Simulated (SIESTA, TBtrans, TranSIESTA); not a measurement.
# Transport through 4 layers of MgO(001) between Pd(100) leads (relaxed at zero bias, lead layers held), part 3 of 4

Aim: how much does the transmission of 4 layers of MgO(001) between Pd(100) leads (relaxed at zero bias, lead layers held) hang on the level of theory, and what does each level cost? The current runs along the third cell vector; the first and last atoms are layers of the leads.

SIESTA 5.4.2, TranSIESTA 5.4.2 and TBtrans 5.4.2; PBE, numerical atomic orbitals (DZP), PseudoDojo norm-conserving files converted to PSML; other levels are named step by step (the session's first sound run).

So far. Step 3 (Bulk run of the lead): SIESTA lists orbital radii in bohr. The longest on the lead's atoms, 7.50 bohr, is 3.97 Å, so two such orbitals overlap up to 7.94 Å; the nearest atoms of layers two apart are 10.05 Å apart. The projectors of the pseudopotentials let the Hamiltonian reach a little farther than the overlap. Step 4 (Self-consistent junction, 0 V): The open region is not held to a fixed charge; it ends 3.8e-4 electron over neutrality, which is small.

In doubt: a PseudoDojo file used here is known to give poor structures and forces, which bears on pressures, cells, forces and phonons.

**5. T(E) at 0 V**

This step: PBE, numerical atomic orbitals (DZP), PseudoDojo norm-conserving files converted to PSML; open system by non-equilibrium Green functions (TBtrans 5.4.2).

With the Hamiltonian fixed, the transmission follows on an energy grid along the real axis; no further self-consistency is needed.

The input, TBT.fdf:

```
TS.Voltage 0 eV
%block TBT.k
  18 0 0 0.0
  0 18 0 0.0
  0 0 1 0.0
%endblock TBT.k
%block TBT.Contour.line
  from -0.62 eV to 0.62 eV
  delta 0.04 eV
  method mid-rule
%endblock TBT.Contour.line
TBT.T.Bulk true
TBT.DOS.Gf true
TBT.T.Eig 0
TBT.Elecs.Eta 0.0001 eV
%include DEV.fdf
```

On the command line:

```bash
$ OMP_NUM_THREADS=1 mpirun -n 4 tbtrans TBT.fdf > dzp.tbt0.out
```

Output:

```text
[set-up: chosen lines alone; mixer, timer, moment and ruler lines and repeats of a warning are left out throughout]
                           *  WELCOME TO TBtrans  *
reinit: Reading from file TBT.fdf
reinit: System Label: DEV
tbt: Number of transport k-points = 164
tbt: Electronic temperature (reference)             =  300.0000 K
tbt: No applied bias
tbt:           >> Electrodes <<
tbt: >> Left
tbt:   Chemical shift                               =    0.000000 eV
tbt:   Electronic temperature                       =  300.000000 K
tbt:   Electrode self-energy imaginary Eta          =  0.1000E-03 eV
tbt: >> Right
tbt:   Chemical shift                               =    0.000000 eV
tbt:   Electronic temperature                       =  300.000000 K
tbt:   Electrode self-energy imaginary Eta          =  0.1000E-03 eV
ts:              >> TBtrans contour <<
 Left principal cell is perfect!
 Right principal cell is perfect!
Region (12): [A]-device
  [ 5 -- 16 ]
  [ 1 -- 4 ]
  [ 17 -- 20 ]
  [ 12 -- 16 ]
Region (3): [TRI] device region
tbt: [memory] sum of electrode and sparse: 7.628 MB
tbt: Estimated file size of DEV.TBT.nc: 6.197 MB
[...]
Currents (ensure entire Fermi function window):
Left -> Right, V [V] / I [A]:  0.00000     V /  0.00000     A
Left -> Right, V [V] / P [W]:  0.00000     V /  0.00000     W
```

Elapsed: 66 s, on 4 MPI ranks of Arm Neoverse V1, shared host; peak memory 0.19 GiB.

This step gave:

```yaml
transmission_at_the_fermi_level: 6.69e-4
open_channels_of_the_lead: 1.617
conductance: 6.19e-4 G₀
conductance_per_area: 6.18e11 S/m²
```

One spin. Transmission against energy, zero at the Fermi level:

```
energy (eV)  transmission
     -0.600        5.4e-4
     -0.560        5.0e-4
     -0.480       0.00108
     -0.440        6.5e-4
     -0.360        5.4e-4
     -0.320       0.00182
     -0.240        6.1e-4
     -0.200        5.5e-4
     -0.160       0.00458
     -0.080        6.6e-4
     -0.040        5.7e-4
      0.000        6.7e-4
      0.040        5.4e-4
      0.080        5.8e-4
      0.160        6.3e-4
      0.200        6.6e-4
      0.240        6.9e-4
      0.320        7.6e-4
      0.360        8.0e-4
      0.440        8.8e-4
      0.480        9.3e-4
      0.560       0.00102
      0.600       0.00107
```

At the mean Fermi level; k in fractions of b1, b2. Transmission by k, the first 40 of 164 rows:

```
      k1       k2    weight         t
 -0.4444        0  0.006173  9.80e-11
 -0.3889        0  0.006173   1.26e-4
 -0.3333        0  0.006173   3.18e-4
 -0.2778        0  0.006173   2.18e-4
 -0.2222        0  0.006173   1.01e-5
 -0.1667        0  0.006173   0.00112
 -0.1111        0  0.006173  0.004706
-0.05556        0  0.006173   0.01112
       0        0  0.003086   0.01735
     0.5        0  0.003086   1.10e-9
 -0.4444  0.05556  0.006173   2.48e-9
 -0.3889  0.05556  0.006173  8.33e-11
 -0.3333  0.05556  0.006173   2.01e-4
 -0.2778  0.05556  0.006173  0.004465
 -0.2222  0.05556  0.006173   1.75e-5
 -0.1667  0.05556  0.006173   8.62e-4
 -0.1111  0.05556  0.006173  0.003731
-0.05556  0.05556  0.006173  0.007395
       0  0.05556  0.006173   0.01112
 0.05556  0.05556  0.006173  0.007395
  0.1111  0.05556  0.006173  0.003731
  0.1667  0.05556  0.006173   8.62e-4
  0.2222  0.05556  0.006173   1.75e-5
  0.2778  0.05556  0.006173  0.004465
  0.3333  0.05556  0.006173   2.01e-4
  0.3889  0.05556  0.006173  8.33e-11
  0.4444  0.05556  0.006173   2.48e-9
     0.5  0.05556  0.006173   4.45e-8
 -0.4444   0.1111  0.006173   1.02e-7
 -0.3889   0.1111  0.006173  4.61e-11
 -0.3333   0.1111  0.006173   5.16e-5
 -0.2778   0.1111  0.006173   6.05e-4
 -0.2222   0.1111  0.006173   2.14e-5
 -0.1667   0.1111  0.006173   4.45e-4
 -0.1111   0.1111  0.006173   0.00187
-0.05556   0.1111  0.006173  0.003731
       0   0.1111  0.006173  0.004706
 0.05556   0.1111  0.006173  0.003731
  0.1111   0.1111  0.006173   0.00187
  0.1667   0.1111  0.006173   4.45e-4
```

Mulliken DOS an atom, one spin over height of the atomic layer and energy from the Fermi level.

Ten even steps from '0' (0.00 states/eV) to '9' (1.63 states/eV), each cell a mean:
```
00000000
00000000
10000001
10000001
00000000
00000000
11000011
21000012
32000023
42000024
73000037
84000048
95000059
96000069
85000058
75000057
75000057
65000056
65000056
65000056
56000065
65000056
```
Columns: height of the atomic layer (Å) from 8.80 to 23.7 (not evenly spaced); rows upwards: energy from the Fermi level (eV) from -0.6 to 0.6.

One spin. Open channels of the lead against energy, zero at the Fermi level:

```
energy (eV)  open channels of the lead
     -0.600                       2.23
     -0.560                       2.21
     -0.480                       2.27
     -0.440                       2.42
     -0.360                       2.38
     -0.320                       2.32
     -0.240                       2.27
     -0.200                       2.44
     -0.160                       2.50
     -0.080                       2.18
     -0.040                       1.89
      0.000                       1.62
      0.040                       1.40
      0.080                       1.13
      0.160                      0.903
      0.200                      0.896
      0.240                      0.718
      0.320                      0.595
      0.360                      0.595
      0.440                      0.645
      0.480                      0.645
      0.560                      0.632
      0.600                      0.632
```

One spin; device region. The density of states, device by energy, zero at the Fermi level; read off at these points:

```
energy (eV)  density of states, device (states/eV)
     -0.600                                   4.06
     -0.560                                   3.87
     -0.520                                   4.25
     -0.480                                   4.16
     -0.440                                   4.05
     -0.400                                   3.66
     -0.360                                   4.28
     -0.320                                   4.53
     -0.280                                   4.19
     -0.240                                   4.26
     -0.200                                   4.43
     -0.160                                   6.65
     -0.120                                   4.74
     -0.080                                   5.31
     -0.040                                   4.41
      0.000                                   4.62
      0.040                                   3.23
      0.080                                   2.41
      0.120                                   2.52
      0.160                                   1.59
      0.200                                   1.70
      0.240                                   1.00
      0.280                                  0.536
      0.320                                  0.527
      0.360                                  0.522
      0.400                                  0.712
      0.440                                  0.713
      0.480                                  0.779
      0.520                                  0.523
      0.560                                  0.667
      0.600                                  0.582
```

The conductance is 6.2e-4 G0. By hand: With G0 = 2e²/h = 77.48 µS, G = 6.2e-4 × 77.48 µS = 0.0480 µS, a resistance of 20.9 MΩ a cell. Per area that is a resistance of 1.62 Ω µm². The largest transmission lies at normal incidence, 0.017.

**6. Self-consistent junction, 0 V, case periodic cell**

This step: PBE, numerical atomic orbitals (DZP), PseudoDojo norm-conserving files converted to PSML; periodic run of the junction (SIESTA 5.4.2).

Changed here: periodic cell. A periodic run needs no contour and no self-energies in its cycle; at zero bias it agrees with the open one where the leads screen well.

The input, DEV.fdf:

```
SystemLabel DEV
NumberOfAtoms 20
NumberOfSpecies 3
%block ChemicalSpeciesLabel
  1 46 Pd
  2 8 O
  3 12 Mg
%endblock ChemicalSpeciesLabel
LatticeConstant 1.0 Ang
%block LatticeVectors
  2.786001 0.000000 0.000000
  0.000000 2.786001 0.000000
  0.000000 0.000000 32.510000
%endblock LatticeVectors
AtomicCoordinatesFormat Ang
%block AtomicCoordinatesAndAtomicSpecies
  0.000000 0.000000 0.985000 1
  1.393000 1.393000 2.955000 1
  0.000000 0.000000 4.925000 1
  1.393000 1.393000 6.895000 1
  -0.000000 -0.000000 8.796777 1
  1.393000 1.393000 10.737979 1
  1.393000 1.393000 13.068219 2
  -0.000000 -0.000000 12.987343 3
  -0.000000 -0.000000 15.179136 2
  1.393000 1.393000 15.191877 3
  1.393000 1.393000 17.330847 2
  -0.000000 -0.000000 17.318040 3
  -0.000000 -0.000000 19.441815 2
  1.393000 1.393000 19.522563 3
  -0.000000 -0.000000 21.772020 1
  1.393000 1.393000 23.713238 1
  0.000000 0.000000 25.615000 1
  1.393000 1.393000 27.585000 1
  0.000000 0.000000 29.555000 1
  1.393000 1.393000 31.525000 1
%endblock AtomicCoordinatesAndAtomicSpecies
XC.Functional GGA
XC.Authors PBE
PAO.BasisSize DZP
PAO.EnergyShift 0.01 Ry
PAO.SplitNorm 0.15
Mesh.Cutoff 300 Ry
ElectronicTemperature 300 K
Spin non-polarized
MaxSCFIterations 200
SCF.MustConverge true
SCF.DM.Tolerance 0.0001
SCF.H.Tolerance 0.001 eV
SCF.Mixer.Method Pulay
SCF.Mixer.Weight 0.05
SCF.Mixer.History 10
WriteMullikenPop 1
%block kgrid.MonkhorstPack
  10 0 0 0.0
  0 10 0 0.0
  0 0 2 0.0
%endblock kgrid.MonkhorstPack
%block TS.Elecs
  Left
  Right
%endblock TS.Elecs
%block TS.Elec.Left
  HS ELEC.TSHS
  DM-init bulk
  chemical-potential Left
  semi-inf-direction -A3
  electrode-position 1
  bulk true
  Eta 0.0001 eV
  Out-of-core true
  tbt.Out-of-core false
%endblock TS.Elec.Left
%block TS.Elec.Right
  HS ELEC.TSHS
  DM-init bulk
  chemical-potential Right
  semi-inf-direction +A3
  electrode-position end -1
  bulk true
  Eta 0.0001 eV
  Out-of-core true
  tbt.Out-of-core false
%endblock TS.Elec.Right
%block TS.ChemPots
  Left
  Right
%endblock TS.ChemPots
%block TS.ChemPot.Left
  mu V/2
  contour.eq
    begin
      C-Left
      T-Left
    end
%endblock TS.ChemPot.Left
%block TS.Contour.C-Left
  part circle
  from -110.0 eV + V/2 to -10 kT + V/2
  points 40
  method g-legendre
%endblock TS.Contour.C-Left
%block TS.Contour.T-Left
  part tail
  from prev to inf
  points 10
  method g-fermi
%endblock TS.Contour.T-Left
%block TS.ChemPot.Right
  mu -V/2
  contour.eq
    begin
      C-Right
      T-Right
    end
%endblock TS.ChemPot.Right
%block TS.Contour.C-Right
  part circle
  from -110.0 eV - V/2 to -10 kT - V/2
  points 40
  method g-legendre
%endblock TS.Contour.C-Right
%block TS.Contour.T-Right
  part tail
  from prev to inf
  points 10
  method g-fermi
%endblock TS.Contour.T-Right
TS.Elecs.Neglect.Principal true
TS.Contours.Eq.Pole 2.5 eV
%block TS.Contours.nEq
  neq
%endblock TS.Contours.nEq
%block TS.Contour.nEq.neq
  part line
  from -|V|/2 - 5 kT to |V|/2 + 5 kT
  delta 0.02 eV
  method mid-rule
%endblock TS.Contour.nEq.neq
Diag.ParallelOverK true
SaveElectrostaticPotential true
DM.UseSaveDM true
SolutionMethod diagon
TS.HS.Save true
```

On the command line:

```bash
$ OMP_NUM_THREADS=1 mpirun -n 4 siesta DEV.fdf > periodic.scf0.out
```

Output:

```text
[...]
initatomlists: Number of atoms, orbitals, and projectors:     20   316   300
siesta: k-grid: Number of k-points = 116
Attempting to read DM from file... Failed...
InitMesh: MESH = 30 x 30 x 360 = 324000
[...]
iscf     Eharris(eV)        E_KS(eV)     FreeEng(eV)     dDmax    Ef(eV) dHmax(eV)
[...]
scf:   29   -52500.453813   -52500.453813   -52500.516564  0.000093 -5.436286  0.001572
   scf:   30   -52500.453812   -52500.453813   -52500.516564  0.000025 -5.436303  0.001307
   scf:   31   -52500.453812   -52500.453812   -52500.516564  0.000006 -5.436309  0.001268
   scf:   32   -52500.453806   -52500.453809   -52500.516564  0.000060 -5.436379  0.000482
[...]
SCF Convergence by DM+H criterion
max |DM_out - DM_in|         :     0.0000597983
max |H_out - H_in|      (eV) :     0.0004822847
SCF cycle converged after 32 iterations
siesta:         Total =  -52500.453809
siesta:         Fermi =      -5.436379
Job completed
```

Run time: 2.6 min. Hardware: 4 MPI ranks; peak memory 1 GiB.

Counted from each run's Fermi level, the end layer's on-site energies lie 0.042 eV from those of the bulk electrode, a small step on average.

**7. T(E) at 0 V, case periodic cell**

This step: PBE, numerical atomic orbitals (DZP), PseudoDojo norm-conserving files converted to PSML; Hamiltonian of the periodic cell between leads' self-energies (TBtrans 5.4.2).

TBT.fdf, as its differences from that of step 5:

```diff
@@ -1,2 +1,3 @@
 TS.Voltage 0 eV
+TBT.HS DEV.TSHS
 %block TBT.k
```

On the command line:

```bash
$ OMP_NUM_THREADS=1 mpirun -n 4 tbtrans TBT.fdf > periodic.tbt0.out
```

Output:

```text
[set-up: chosen lines alone; mixer, timer, moment and ruler lines and repeats of a warning are left out throughout]
                           *  WELCOME TO TBtrans  *
reinit: Reading from file TBT.fdf
reinit: System Label: DEV
tbt: Number of transport k-points = 164
tbt: Electronic temperature (reference)             =  300.0000 K
tbt: No applied bias
tbt:           >> Electrodes <<
tbt: >> Left
tbt:   Chemical shift                               =    0.000000 eV
tbt:   Electronic temperature                       =  300.000000 K
[...]
tbt:   Chemical shift                               =    0.000000 eV
tbt:   Electronic temperature                       =  300.000000 K
tbt:   Electrode self-energy imaginary Eta          =  0.1000E-03 eV
ts:              >> TBtrans contour <<
 Left principal cell is perfect!
 Right principal cell is perfect!
Region (12): [A]-device
  [ 5 -- 16 ]
  [ 1 -- 4 ]
  [ 17 -- 20 ]
  [ 12 -- 16 ]
Region (3): [TRI] device region
tbt: [memory] sum of electrode and sparse: 7.628 MB
tbt: Estimated file size of DEV.TBT.nc: 6.197 MB
[...]
Currents (ensure entire Fermi function window):
Left -> Right, V [V] / I [A]:  0.00000     V /  0.00000     A
Left -> Right, V [V] / P [W]:  0.00000     V /  0.00000     W
```

Wall time 66 s (4 MPI ranks); peak memory 0.2 GiB.

One spin. The transmission by energy, zero at the Fermi level:

```
energy (eV)  transmission
     -0.600        5.9e-4
     -0.560        6.1e-4
     -0.520       0.00140
     -0.480       0.00138
     -0.440        6.0e-4
     -0.400        5.4e-4
     -0.360        7.5e-4
     -0.320        6.9e-4
     -0.280        6.0e-4
     -0.240        8.6e-4
     -0.200        6.4e-4
     -0.160        6.9e-4
     -0.120        7.4e-4
     -0.080        6.0e-4
     -0.040        5.7e-4
      0.000        6.4e-4
      0.040        5.8e-4
      0.080        9.2e-4
      0.120        6.4e-4
      0.160        6.7e-4
      0.200        7.1e-4
      0.240        7.4e-4
      0.280        7.6e-4
      0.320        8.0e-4
      0.360        8.3e-4
      0.400        8.6e-4
      0.440        8.9e-4
      0.480        9.3e-4
      0.520        9.6e-4
      0.560        9.9e-4
      0.600       0.00103
```

The conductance is 6.3e-4 G0, 1.7 % over that of the case PBE, DZP. Per area that is a resistance of 1.59 Ω µm².

**8. Self-consistent junction, 0 V, case basis SZP, periodic cell**

This step: PBE, numerical atomic orbitals (SZP), PseudoDojo norm-conserving files converted to PSML; periodic run of the junction (SIESTA 5.4.2).

Changed here: basis SZP, periodic cell. A smaller basis is cheaper as a rule and a larger one more complete; the conductance shows what that is worth. The electrode was run again at this level first.

DEV.fdf, as its differences from that of step 6:

```diff
@@ -39,3 +39,3 @@
 XC.Authors PBE
-PAO.BasisSize DZP
+PAO.BasisSize SZP
 PAO.EnergyShift 0.01 Ry
```

On the command line:

```bash
$ OMP_NUM_THREADS=1 mpirun -n 4 siesta DEV.fdf > szp.scf0.out
```

Output:

```text
[...]
initatomlists: Number of atoms, orbitals, and projectors:     20   224   300
siesta: k-grid: Number of k-points = 116
Attempting to read DM from file... Failed...
InitMesh: MESH = 30 x 30 x 360 = 324000
[...]
iscf     Eharris(eV)        E_KS(eV)     FreeEng(eV)     dDmax    Ef(eV) dHmax(eV)
[...]
scf:   30   -52493.630466   -52493.630468   -52493.698563  0.000038 -5.538295  0.002419
   scf:   31   -52493.630467   -52493.630468   -52493.698563  0.000010 -5.538296  0.002336
   scf:   32   -52493.630467   -52493.630467   -52493.698563  0.000010 -5.538320  0.002434
   scf:   33   -52493.630464   -52493.630466   -52493.698563  0.000020 -5.538425  0.000646
[...]
SCF Convergence by DM+H criterion
max |DM_out - DM_in|         :     0.0000202740
max |H_out - H_in|      (eV) :     0.0006459859
SCF cycle converged after 33 iterations
siesta:         Total =  -52493.630466
siesta:         Fermi =      -5.538425
Job completed
```

The job ended after 82 s (4 MPI ranks; peak memory 0.93 GiB).

Counted from each run's Fermi level, the end layer's on-site energies lie 0.049 eV from those of the bulk electrode, a small step on average. The largest force on an atom between the electrode layers is 0.71 eV/Å.

**9. Transmission at zero bias, case basis SZP, periodic cell**

This step: PBE, numerical atomic orbitals (SZP), PseudoDojo norm-conserving files converted to PSML; Hamiltonian of the periodic cell between leads' self-energies (TBtrans 5.4.2).

TBT.fdf is that of step 7.

On the command line:

```bash
$ OMP_NUM_THREADS=1 mpirun -n 4 tbtrans TBT.fdf > szp.tbt0.out
```

Output:

```text
[set-up: chosen lines alone; mixer, timer, moment and ruler lines and repeats of a warning are left out throughout]
                           *  WELCOME TO TBtrans  *
reinit: Reading from file TBT.fdf
reinit: System Label: DEV
tbt: Number of transport k-points = 164
tbt: Electronic temperature (reference)             =  300.0000 K
tbt: No applied bias
tbt:           >> Electrodes <<
tbt: >> Left
tbt:   Chemical shift                               =    0.000000 eV
tbt:   Electronic temperature                       =  300.000000 K
[...]
tbt:   Chemical shift                               =    0.000000 eV
tbt:   Electronic temperature                       =  300.000000 K
tbt:   Electrode self-energy imaginary Eta          =  0.1000E-03 eV
ts:              >> TBtrans contour <<
 Left principal cell is perfect!
 Right principal cell is perfect!
Region (12): [A]-device
  [ 5 -- 16 ]
  [ 1 -- 4 ]
  [ 17 -- 20 ]
  [ 12 -- 16 ]
Region (3): [TRI] device region
tbt: [memory] sum of electrode and sparse: 4.954 MB
tbt: Estimated file size of DEV.TBT.nc: 4.412 MB
[...]
Currents (ensure entire Fermi function window):
Left -> Right, V [V] / I [A]:  0.00000     V /  0.00000     A
Left -> Right, V [V] / P [W]:  0.00000     V /  0.00000     W
```

Elapsed: 25 s, on 4 MPI ranks; peak memory 0.2 GiB.

One spin. Transmission against energy, zero at the Fermi level:

```
energy (eV)  transmission
     -0.600       0.00117
     -0.560       0.00130
     -0.520       0.00245
     -0.480       0.00174
     -0.440       0.00114
     -0.360       0.00114
     -0.320       0.00187
     -0.240       0.00127
     -0.200       0.00135
     -0.160       0.00136
     -0.080       0.00103
     -0.040        7.9e-4
      0.000        9.8e-4
      0.040        8.6e-4
      0.080        7.7e-4
      0.160        8.0e-4
      0.200        8.5e-4
      0.240        8.9e-4
      0.320        9.7e-4
      0.360       0.00101
      0.440       0.00108
      0.480       0.00112
      0.560       0.00121
      0.600       0.00124
```

The conductance is 8.9e-4 G0, 44 % over that of the case PBE, DZP. Per area that is a resistance of 1.12 Ω µm².

(Part 3 of 4 ends here.)

[Logs are printed without paths, hosts, clocks, repeated set-up lines and the standing remarks that a program may print on its own settings, such as how far it seeks lower states.]

[Hosts, paths, dates, database ids (printed as entryN), source tags and the programs' standing remarks are cut or masked in the printed files.]

[The hand estimate by Mott's formula is printed only where it lies within 25 % of the full integral.]
